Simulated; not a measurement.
# Simulated STM of 2H-CrSeTe on Ti(0001), part 3 of 3

Aim: Tersoff-Hamann images and vacuum spectra of 2H-CrSeTe on Ti(0001).

Plane-wave DFT, PBE-D3(BJ), built-in PAW (the session's first sound run).

So far, work function, upper face (eV): step 2 (relaxing the slab) 5.09; step 3 (images and spectra) 5.12.

### Step 4. The same run with other settings

Level of this step: plane-wave DFT, PBE-D3(BJ), built-in PAW; Tersoff-Hamann images.

A run with a changed input: it repeats the earlier run that gave the images with kpoints.mp_grid.grid from [12, 12, 1] to [3, 3, 1]; its output block differs too.

input.yaml reads:

```yaml
crystal:
  lattice:
    - [5.9755752861, 0.0, 0.0]
    - [-2.9877876431, 5.175, 0.0]
    - [0.0, 0.0, 29.5385783408]
  atoms:
    - { symbol: Ti, position: [0.1666666667, 0.3333333333, 0.2877592788] }
    - { symbol: Ti, position: [0.1666666667, 0.8333333333, 0.2877592788] }
    - { symbol: Ti, position: [0.6666666667, 0.3333333333, 0.2877592788] }
    - { symbol: Ti, position: [0.6666666667, 0.8333333333, 0.2877592788] }
    - { symbol: Ti, position: [0.0, 0.0, 0.3670555798] }
    - { symbol: Ti, position: [0.0, 0.5, 0.3670555798] }
    - { symbol: Ti, position: [0.5, 0.0, 0.3670555798] }
    - { symbol: Ti, position: [0.5, 0.5, 0.3670555798] }
    - { symbol: Ti, position: [0.1582066112, 0.334133617, 0.4439366834] }
    - { symbol: Ti, position: [0.1666666667, 0.8333333333, 0.4443651695] }
    - { symbol: Ti, position: [0.665866383, 0.3240729942, 0.4439366834] }
    - { symbol: Ti, position: [0.6759270058, 0.8417933888, 0.4439366834] }
    - { symbol: Ti, position: [0.0100228781, 0.0046627857, 0.5191506375] }
    - { symbol: Ti, position: [-0.0046627857, 0.5053600923, 0.5191506375] }
    - { symbol: Ti, position: [0.4946399077, -0.0100228781, 0.5191506375] }
    - { symbol: Ti, position: [0.5, 0.5, 0.5136530084] }
    - { symbol: Te, position: [0.5, 0.5, 0.6051549583] }
    - { symbol: Te, position: [0.8333333333, 0.1666666667, 0.5972496639] }
    - { symbol: Te, position: [0.1666666667, 0.8333333333, 0.5986937478] }
    - { symbol: Cr, position: [0.4989303844, 0.8312300089, 0.6627217267] }
    - { symbol: Cr, position: [0.8322996244, 0.5010696156, 0.6627217267] }
    - { symbol: Cr, position: [0.1687699911, 0.1677003756, 0.6627217267] }
    - { symbol: Se, position: [0.5, 0.5, 0.7130308319] }
    - { symbol: Se, position: [0.8333333333, 0.1666666667, 0.7107940109] }
    - { symbol: Se, position: [0.1666666667, 0.8333333333, 0.7113406849] }
kpoints:
  mp_grid: { grid: [3, 3, 1] }
hamiltonian:
  xc: pbe
  dispersion: d3bj
scf:
  occupations: { method: fermi_dirac, width: 0.05 }
  convergence: { dr2_threshold: 1.0e-09 }
  n_extra_bands: 46
efield:
  axis: 3
  dipole_correction: true
  ramp_position: 0.97
  ramp_width: 0.06
output:
  band_densities: [{ e_range: [-0.7, 0] }, { e_range: [0, 0.7] }]
  write_potential: true
  write_density: true
  volumetric_format: npy
```

On the command line:

```
> dft run input.yaml --threads 4 --pin off --max-ram 12288MiB --backend cpu --events-out ev --progress --plain --runs-dir out
```

Numbers of over 12 decimals in the logs are rounded to 6 here.

What it wrote:

```text
[...]
Crystal: 25 atoms, lattice volume = 913.439 Å³
Basis set: ecut = 420 eV, 17763 PW (Γ)
Bands: 211, of which v1, the nominal top of the filled ones, is band 165 counted from 1 (164 counted from 0)
Symmetry: 3 space group operations
[...]
k-points: 3 of 9 (time reversal used)
[...]
SCF iter   1: F=—  HF=-87484.900285 eV  |F-HF|=—  |Δ(HF+E_count)|=         —  Δρ=2.66e-2  dr2=1.31e2  ethr=1.77e-3  p=-0.193 e·Å  D=-3.83e-2 V/Å  ΔV_dip=1.13 eV  dr2_dipole=7.22e1  V_vac-E_F(+/−)=4.96/3.83 eV  ⟨swp⟩=9.7  Hψ=2697  notcnv=0  defer=7
[...]
SCF iter  16: F=-87484.002976 eV  HF=-87484.002976 eV  |F-HF|=8.73e-11  |Δ(HF+E_count)|=   1.12e-9  Δρ=1.08e-7  dr2=2.78e-10  ethr=1.00e-12  p=-0.116 e·Å  D=-2.30e-2 V/Å  ΔV_dip=0.68 eV  dr2_dipole=6.56e-11  V_vac-E_F(+/−)=5.10/4.42 eV  ⟨swp⟩=2.7  Hψ=1138  notcnv=0
[...]
SCF 1 converged in 16 iterations: F = -87484.002976 eV  dr2 = 2.78e-10
[...]
SCF converged after 16 iterations
Free energy (F): -87484.002976 eV
[...]
Internal energy: -87483.666856 eV  (E = F + TS)
E sigma→0 (E₀):  -87483.834916 eV
Entropy (-TS):   -0.336120 eV (-13.445 meV/atom)
Fermi energy:    4.349956 eV
Dipole field:    D = -0.022980 V/Å  (p = -0.116001 e·Å, saw-weighted, corrected)
Work function:   Φ+ = 5.0975 eV   Φ− = 4.4187 eV
[...]
--- Band table (eV) ---
  k-point 0: bands = [... 161 lower, 4.4892, 4.4892, 4.5691, 4.6469, 4.6469, 4.7716, 4.7716, 4.7725, ... 42 higher]
  k-point 1: bands = [... 161 lower, 4.1689, 4.2883, 4.3083, 4.3373, 4.3782, 4.4350, 4.4777, 4.5056, ... 42 higher]
  k-point 2: bands = [... 161 lower, 3.9668, 3.9935, 4.0209, 4.0335, 4.0718, 4.1280, 4.2812, 4.3575, ... 42 higher]
--- Band densities, each state counted as filled ---
  window                                       electrons  max residual (eV)  cut levels
  e_range: [-0.7, 0]                           21.333333             1.8e-6           0
  e_range: [0, 0.7]                            30.888889             7.8e-5           0
```

Run time: 57 s. Hardware: 4 threads of Arm Neoverse V1, shared host; peak memory 2.7 GiB; 3.6 min of CPU time.

```tsv
quantity	this run	earlier run	difference
work function, upper face (eV)	5.098	5.123	-0.025
work function, lower face (eV)	4.419	4.416	0.0030
dipole along the normal (e·Å)	-0.1160	-0.1208	0.0048
decay constant at -0.7 V (Å⁻¹)	1.196	1.193	0.0030
corrugation at -0.7 V, setpoint from 3 Å (Å)	0.4308	0.4053	0.025
decay constant at +0.7 V (Å⁻¹)	1.263	1.268	-0.0055
corrugation at +0.7 V, setpoint from 3 Å (Å)	0.4690	0.4720	-0.0030
```

What moves beyond 0.01 in its unit (for the dipole 0.5 % and 5e-5 e·Å, for corrugations under 0.1 Å a tenth of their size): dipole along the normal (+0.00478 e·Å), corrugation at -0.7 V, setpoint from 3 Å (+0.0255 Å) and work function, upper face (-0.025 eV).

The change shows in the results, which are not taken further.

### Step 5. A changed input

Another changed input: it repeats the earlier run that gave the images with crystal.symmetry to detect: false and kpoints.mp_grid.shift to [0.5, 0.5, 0.0]; its output block differs too.

Changes to input.yaml since step 4:

```diff
@@ -31,4 +31,5 @@
     - { symbol: Se, position: [0.1666666667, 0.8333333333, 0.7113406849] }
+  symmetry: { detect: false }
 kpoints:
-  mp_grid: { grid: [3, 3, 1] }
+  mp_grid: { grid: [12, 12, 1], shift: [0.5, 0.5, 0.0] }
 hamiltonian:
```

What it wrote:

```text
[...]
Crystal: 25 atoms, lattice volume = 913.439 Å³
Basis set: ecut = 420 eV, 17763 PW (Γ)
Bands: 211, of which v1, the nominal top of the filled ones, is band 165 counted from 1 (164 counted from 0)
Symmetry: 1 space group operations
k-points: 72 of 144 (time reversal used)
[...]
SCF iter   1: F=—  HF=-87484.978413 eV  |F-HF|=—  |Δ(HF+E_count)|=         —  Δρ=2.71e-2  dr2=1.38e2  ethr=1.77e-3  p=-0.193 e·Å  D=-3.83e-2 V/Å  ΔV_dip=1.13 eV  dr2_dipole=7.63e1  V_vac-E_F(+/−)=4.96/3.83 eV  ⟨swp⟩=8.7  Hψ=63149  notcnv=0  defer=18
[...]
SCF iter  15: F=-87484.098666 eV  HF=-87484.098666 eV  |F-HF|=1.75e-10  |Δ(HF+E_count)|=  1.46e-10  Δρ=1.01e-7  dr2=2.29e-10  ethr=1.00e-12  p=-0.121 e·Å  D=-2.39e-2 V/Å  ΔV_dip=0.71 eV  dr2_dipole=9.46e-11  V_vac-E_F(+/−)=5.12/4.42 eV  ⟨swp⟩=12.7  Hψ=41010  notcnv=0
[...]
SCF 1 converged in 15 iterations: F = -87484.098666 eV  dr2 = 2.29e-10
[...]
WARN: The input density's exchange-correlation potential varies sharply where the density is thin. Do not read a vacuum level from v_tot or v_xc, or from such a field of the output density. On a cell that repeats whose density bears no net charge and no dipole along the vacuum's axis use v_es (v_loc + v_h of the components); under efield.dipole_correction with no amplitude use v_es + v_field, which holds any external [...]
SCF converged after 15 iterations
Free energy (F): -87484.098666 eV
[...]
Internal energy: -87483.797762 eV  (E = F + TS)
E sigma→0 (E₀):  -87483.948214 eV
Entropy (-TS):   -0.300905 eV (-12.036 meV/atom)
Fermi energy:    4.336361 eV
Dipole field:    D = -0.023912 V/Å  (p = -0.120709 e·Å, saw-weighted, corrected)
Work function:   Φ+ = 5.1226 eV   Φ− = 4.4163 eV
[...]
--- Band table (eV; the first three rows and the last of 72) ---
  k-point 0: bands = [... 161 lower, 4.5098, 4.5122, 4.5563, 4.6255, 4.6295, 4.7182, 4.7486, 4.7659, ... 42 higher]
  k-point 1: bands = [... 161 lower, 4.5133, 4.5322, 4.5366, 4.5697, 4.5930, 4.6032, 4.6884, 4.7024, ... 42 higher]
  k-point 2: bands = [... 161 lower, 4.3870, 4.4376, 4.4496, 4.4678, 4.5121, 4.5636, 4.6059, 4.6458, ... 42 higher]
  k-point 71: bands = [... 161 lower, 4.0533, 4.0842, 4.1435, 4.1856, 4.2791, 4.2937, 4.3581, 4.3736, ... 42 higher]
--- Band densities, each state counted as filled ---
  window                                       electrons  max residual (eV)  cut levels
  e_range: [-0.7, 0]                           22.388889             3.6e-6           1
  e_range: [0, 0.7]                            29.555556             4.5e-4           1
```

It took 19 min on 4 threads; peak memory 9.6 GiB.

Numbers from this step:

| Property | Result |
| --- | --- |
| energy at zero smearing | -87483.9482 eV |
| dipole along the normal | -0.1207 e·Å |
| decay constant at -0.7 V | 1.194 Å⁻¹ |
| decay constant at +0.7 V | 1.270 Å⁻¹ |
| step between the vacuum levels | 0.7063 eV |

Tip height over the top atom over a1 and a2. Constant current at the density 9.831e-05 e/Å^3, sample bias -0.7 V.

Values in Å, 12 rows by 16 columns, each cell a mean:
```
2.95 3.02 3.08 3.11 3.10 3.06 2.99 2.90 2.85 2.86 2.91 2.95 2.96 2.94 2.91 2.90
3.02 3.09 3.13 3.14 3.11 3.04 2.94 2.85 2.81 2.84 2.89 2.92 2.92 2.90 2.90 2.94
3.06 3.11 3.13 3.12 3.06 2.98 2.89 2.85 2.88 2.93 2.96 2.96 2.94 2.92 2.93 2.98
3.03 3.06 3.06 3.03 2.97 2.92 2.93 2.97 3.04 3.07 3.07 3.04 2.98 2.93 2.92 2.96
2.95 2.97 2.96 2.94 2.93 2.96 3.03 3.10 3.15 3.16 3.13 3.07 2.96 2.89 2.87 2.90
2.90 2.91 2.90 2.90 2.96 3.04 3.12 3.18 3.20 3.18 3.12 3.03 2.90 2.83 2.82 2.86
2.93 2.92 2.91 2.92 3.00 3.08 3.14 3.18 3.17 3.13 3.04 2.95 2.85 2.84 2.88 2.92
3.00 2.95 2.92 2.92 2.99 3.05 3.10 3.11 3.08 3.03 2.96 2.91 2.92 2.96 3.00 3.02
3.03 2.95 2.89 2.88 2.93 2.98 3.01 3.01 2.97 2.93 2.92 2.95 3.02 3.07 3.09 3.08
2.99 2.90 2.83 2.82 2.87 2.91 2.93 2.92 2.90 2.91 2.96 3.03 3.10 3.13 3.12 3.08
2.93 2.86 2.84 2.87 2.92 2.95 2.94 2.91 2.90 2.93 2.99 3.06 3.11 3.11 3.08 3.02
2.89 2.90 2.94 3.00 3.03 3.02 2.98 2.93 2.89 2.92 2.98 3.03 3.06 3.04 3.00 2.94
```
Columns: a1 from 0 to 0.95; rows upwards: a2 from 0 to 0.95.

Tip height over the top atom over a1 and a2. Constant current at the density 1.469e-05 e/Å^3, sample bias +0.7 V.

Values in Å, 12 rows by 16 columns, each cell a mean:
```
2.96 3.03 3.09 3.13 3.13 3.08 3.00 2.91 2.84 2.88 2.95 3.01 3.03 3.01 2.96 2.94
3.05 3.11 3.16 3.17 3.13 3.06 2.95 2.84 2.79 2.83 2.90 2.94 2.96 2.95 2.95 2.98
3.08 3.13 3.16 3.15 3.09 3.00 2.90 2.82 2.82 2.87 2.92 2.94 2.94 2.94 2.96 3.01
3.04 3.08 3.09 3.06 3.00 2.95 2.91 2.90 2.93 2.96 2.97 2.97 2.94 2.92 2.94 2.98
2.96 2.99 3.00 2.99 2.96 2.95 2.96 2.98 3.00 3.00 2.99 2.96 2.90 2.86 2.86 2.90
2.92 2.95 2.95 2.95 2.96 2.97 3.00 3.01 3.02 3.01 2.98 2.92 2.84 2.78 2.79 2.85
2.99 2.98 2.97 2.95 2.95 2.97 3.00 3.01 3.01 2.99 2.94 2.88 2.83 2.85 2.90 2.95
3.07 3.02 2.96 2.92 2.91 2.94 2.97 2.99 2.98 2.96 2.93 2.92 2.96 3.02 3.06 3.09
3.10 3.01 2.91 2.84 2.85 2.90 2.94 2.96 2.96 2.95 2.97 3.02 3.10 3.15 3.18 3.17
3.05 2.92 2.81 2.77 2.84 2.90 2.94 2.95 2.95 2.97 3.04 3.12 3.19 3.22 3.21 3.16
2.96 2.85 2.81 2.86 2.93 2.97 2.98 2.96 2.95 2.99 3.06 3.14 3.19 3.20 3.17 3.09
2.90 2.89 2.94 3.01 3.05 3.05 3.01 2.96 2.92 2.96 3.03 3.10 3.14 3.12 3.07 2.99
```
Columns: a1 from 0 to 0.95; rows upwards: a2 from 0 to 0.95.

```tsv
quantity	this run	earlier run	difference
work function, upper face (eV)	5.123	5.123	8.1e-5
work function, lower face (eV)	4.416	4.416	5.2e-4
dipole along the normal (e·Å)	-0.1207	-0.1208	7.6e-5
decay constant at -0.7 V (Å⁻¹)	1.194	1.193	7.7e-4
corrugation at -0.7 V, setpoint from 3 Å (Å)	0.4084	0.4053	0.0031
decay constant at +0.7 V (Å⁻¹)	1.270	1.268	0.0018
corrugation at +0.7 V, setpoint from 3 Å (Å)	0.4744	0.4720	0.0024
```

Nothing in the table moves by 0.01 in its unit (for the dipole 0.5 % and 5e-5 e·Å).

### Step 6. What came out

| Property | Result |
| --- | --- |
| work function | 5.12 eV |
| filled states, sample bias -0.2 V, setpoint the mean density at 3 Å | corrugation 0.29 Å, highest over Se |
| filled states, sample bias -0.2 V, setpoint the mean density at 4.5 Å | corrugation 0.076 Å, highest over Se |
| filled states, sample bias -0.7 V, setpoint the mean density at 3 Å | corrugation 0.41 Å, highest over Se |
| filled states, sample bias -0.7 V, setpoint the mean density at 4.5 Å | corrugation 0.11 Å, highest over Se |
| filled states, sample bias -1.5 V, setpoint the mean density at 3 Å | corrugation 0.48 Å, highest over Se |
| filled states, sample bias -1.5 V, setpoint the mean density at 4.5 Å | corrugation 0.14 Å, highest over Se |
| empty states, sample bias +0.2 V, setpoint the mean density at 3 Å | corrugation 0.42 Å, highest over Se |
| empty states, sample bias +0.2 V, setpoint the mean density at 4.5 Å | corrugation 0.15 Å, highest over Se |
| empty states, sample bias +0.7 V, setpoint the mean density at 3 Å | corrugation 0.47 Å, highest over Se |
| empty states, sample bias +0.7 V, setpoint the mean density at 4.5 Å | corrugation 0.20 Å, highest over Se |
| empty states, sample bias +1.5 V, setpoint the mean density at 3 Å | corrugation 0.18 Å, highest over Se |
| empty states, sample bias +1.5 V, setpoint the mean density at 4.5 Å | corrugation 0.058 Å, highest over Se |

What this shows: The bright spots lie over Se in the filled states and over Se in the empty states, with corrugations from 0.058 to 0.48 Å. Between 3 and 5 Å the density falls as exp(−2κz) with κ from 1.10 to 1.27 Å⁻¹, so the current drops by a factor of 9.0 to 13 per ångström. The Tersoff-Hamann model takes an s-wave tip and leaves out forces between tip and sample. The metal is strained in the plane to fit the layer, and one registry was run. The main runs have no spin polarisation; a magnetic state could lie lower and would change these results. Spin-orbit coupling is left out, which matters for the bands of elements this heavy.

[Logs are printed without paths, hosts, clocks, repeated set-up lines and the standing remarks that a program may print on its own settings, such as how far it seeks lower states.]

[Hosts, paths, dates, database ids (printed as entryN), source tags and the programs' standing remarks are cut or masked in the printed files.]
